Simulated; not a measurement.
# Calculated records

## W2C(OH)2 MXene monolayer in a perpendicular field

The cell holds 7 atoms: 2 H, 2 O, 2 W and 1 C. Cell: a = 2.886 Å, b = 2.886 Å, c = 25.658 Å, α = 90.0°, β = 90.0°, γ = 120.0°. Vacuum lies along c.

```xyz
7
Lattice="2.8860 0.0000 0.0000 -1.4430 2.4994 0.0000 0.0000 0.0000 25.6584" Properties=species:S:1:pos:R:3
H     0.0000    1.6662    9.0000
O     0.0000    1.6662    9.9853
W     1.4430    0.8331   11.4706
C     0.0000    0.0000   12.8292
W     0.0000    1.6662   14.1878
O     1.4430    0.8331   15.6730
H     1.4430    0.8331   16.6584
```

| Property | Result |
| --- | --- |
| method | plane-wave DFT, PBE-D3(BJ), built-in PAW (and 1 further level or step) |
| program | unnamed code |
| settings of one run | cutoff 420 eV, 18×18×1 k-mesh, smearing width 0.02585 eV, 1 layers, stack W2C(OH)2 MXene monolayer |
| cost | 4 runs, 2.3 min in all on 2 threads of Arm Neoverse V2, shared host (the runs of this entry) |
| notes | The program’s warnings: xc potential rough in thin density. The main runs have no spin polarisation; a magnetic state could lie lower and would change these results. Spin-orbit coupling is left out, which matters for the bands of elements this heavy. The MXene’s terminations sit over the metal atoms of its far layer; the site over carbon or nitrogen, which some compounds prefer, was not run. |
| gap without field | none |
| work function, upper face | 2.50 eV |
| equivalent conductor thickness, atoms held | 13.1 Å |

The induced dipole equals that of a perfect conductor 13.06 Å thick, while the outer atoms lie 7.66 Å apart. There is no gap over 0.03 eV, with or without the field.

[Logs are printed without paths, hosts, clocks, repeated set-up lines and the standing remarks that a program may print on its own settings, such as how far it seeks lower states.]

[Hosts, paths, dates, database ids (printed as entryN), source tags and the programs' standing remarks are cut or masked in the printed files.]

[Maps of the electrostatic potential energy from the program leave out the sawtooth potential of an applied field or a dipole correction, so their vacuum need not be flat; planar profiles and work functions include it.]
